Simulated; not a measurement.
## SrTiSe3 (built on the sites of a database entry of CaTiO3), mode at q = (-0.5, -0.5, -0.5) of 81.5i cm⁻¹, pattern of space group no. 167: energy from the parent against largest atomic shift, fitted and tested on a withheld row

System: SrTiSe3 (built on the sites of a database entry of CaTiO3), mode at q = (-0.5, -0.5, -0.5) of 81.5i cm⁻¹, pattern of space group no. 167, 2 Sr, 2 Ti and 6 Se in the cell. Cell as run: a = 6.929, b = 6.929, c = 6.929 Å, angles 90.0, 60.0, 60.0°, 10 atoms. From the study “SrTiSe3 (built on the sites of a database entry of CaTiO3): a soft mode frozen in”.

Method: DFT LDA, scalar-relativistic, plane waves, PAW. Settings shared by all rows: cutoff 420 eV, 6×6×6 k-mesh, Methfessel-Paxton occupations, smearing width 0.15 eV. Each path keeps the symmetry of its pattern, so a lower phase may lie along a pattern not tried. A phonon run warned that its eigensolver left some bands unconverged in a pass. The starting cell was built on a prototype and not taken from a measurement, so the phase need not exist.

Results; the value marked ? is withheld:

```tsv
largest atomic shift (Å)	energy from the parent (meV/atom)
0	0.00
0.04	?
0.08	-3.98
0.14	-11.85
0.22	-27.26
0.32	-49.10
0.45	-70.00
0.6	-55.61
```

**Question.** Fit the rows given and predict the energy from the parent at largest atomic shift = 0.04 Å.

**Law.** Measured from the parent, where it is zero, the energy is expanded in even powers of the amplitude, as for a mode whose two signs are alike. In symbols, E = c2 u² + c4 u⁴ + c6 u⁶, with energy from the parent in meV/atom.

**Fit.** Least squares on 6 rows gives c2 = -632.058, c4 = 1530 and c6 = -565.056.

```tsv
largest atomic shift (Å)	computed	fit	computed − fit
0.08	-3.98	-3.983	0.003
0.14	-11.85	-11.805	-0.045
0.22	-27.26	-27.072	-0.188
0.32	-49.10	-49.286	0.186
0.45	-70.00	-69.944	-0.056
0.6	-55.61	-55.616	0.006
```

The quadratic term is negative, so the parent is unstable along this mode; the fit's minimum lies at u = 0.488 Å, 71.4 meV/atom down.

**Prediction.** At largest atomic shift = 0.04 Å the law predicts -1.007 meV/atom. The computed value is -1.00 meV/atom, within one unit of its last digit of the prediction. The row lies between zero, where the law vanishes, and the first fitted row, so this is an interpolation. The miss is of the size of the rounding of the printed values.

Wall times in the study that this comes from, which may hold more runs than are used here (LDA, SrTiSe3, cutoff 420 eV), all on 8 threads of Arm Neoverse V2, shared host:

| run | atoms | k-mesh | q-mesh | runs | wall time |
| --- | --- | --- | --- | --- | --- |
| SCF | 5 | 4×4×4 | – | 1 | 1 s |
| cell relaxation | 5 | 4×4×4 | – | 1 | 3.1 s |
| cell relaxation | 5 | 6×6×6 | – | 2 | 1.9 to 3.7 s each |
| SCF | 5 | 6×6×6 | – | 1 | 0.96 s |
| DFPT phonons | 5 | 6×6×6 | – | 1 | 21 s |
| DFPT phonons | 5 | 6×6×6 | 2×2×2 | 1 | 97 s |
| SCF | 10 | 6×6×6 | – | 17 | 2.5 to 24 s each |
| cell relaxation | 10 | 6×6×6 | – | 1 | 39 s |

[Logs are printed without paths, hosts, clocks, repeated set-up lines and the standing remarks that a program may print on its own settings, such as how far it seeks lower states.]

[Hosts, paths, dates, database ids (printed as entryN), source tags and the programs' standing remarks are cut or masked in the printed files.]
